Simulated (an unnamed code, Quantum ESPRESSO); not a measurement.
Entries from a set of simulations; values are calculated unless marked as measured.

```
Complex bands of BaO, rock salt type, lattice constant set to 5.525 Å
1.0
     3.90676    0.00000    0.00000
     0.00000    3.90676    0.00000
     0.00000    0.00000    5.52500
Ba O
2 2
Direct
  0.00000 0.00000 0.00000
  0.50000 0.50000 0.50000
  0.50000 0.50000 0.00000
  0.00000 0.00000 0.50000
# method: plane-wave DFT, LDA, PseudoDojo norm-conserving pseudopotentials (and 2 further levels or steps)
# program: Quantum ESPRESSO 7.5 and the unnamed code
# settings of one run: cutoff 72 Ry, fixed occupations, nbnd 20, SCF threshold 1.00e-9 Ry, dojo-sr-lda-0.4.1-standard potentials, 6×6×6 k-mesh, mpi ranks 2, pools 2, omp threads 1
# notes: A semilocal gap is too small, often by a third to a half and by more in narrow-gap crystals, so real barriers decay faster. Spin-orbit coupling is left out; depending on the atoms that carry the levels of interest, it can split and shift them by tens to hundreds of meV.
# gap on the SCF mesh: 1.85 eV
# smallest κ at mid-gap among the four k points, at the zone centre: 0.237 Å⁻¹
# peak of the smallest κ in the stop band at the zone centre: 0.247 Å⁻¹
# peak of the smallest κ in the stop band at (1/2, 0): 0.351 Å⁻¹
# peak of the smallest κ in the stop band at (1/2, 1/2): 0.267 Å⁻¹
# peak of the smallest κ in the stop band at (1/4, 0): 0.287 Å⁻¹
# energy of the peak at the zone centre, over the highest filled level: 1.44 eV
# peak at the zone centre by the unnamed code: 0.254 Å⁻¹
```

Wall times in the study that this comes from, which may hold more runs than are used here (LDA, BaO, 4 atoms), on shared hosts:

| program | run | k-mesh | cutoff | hardware | wall time |
| --- | --- | --- | --- | --- | --- |
| unnamed code | SCF and transmission | 6×6×6 | 420 eV | 2 threads of Intel Xeon 6975P-C (Granite Rapids) | 19 s |

Each time is that of one step. Some steps read the files of earlier runs, which need not all be listed here.

[Logs are printed without paths, hosts, clocks, repeated set-up lines and the standing remarks that a program may print on its own settings, such as how far it seeks lower states.]

[Hosts, paths, dates, database ids (printed as entryN), source tags and the programs' standing remarks are cut or masked in the printed files.]

[Maps of the electrostatic potential energy from the unnamed code leave out the sawtooth potential of an applied field or a dipole correction, so their vacuum need not be flat; planar profiles and work functions include it.]
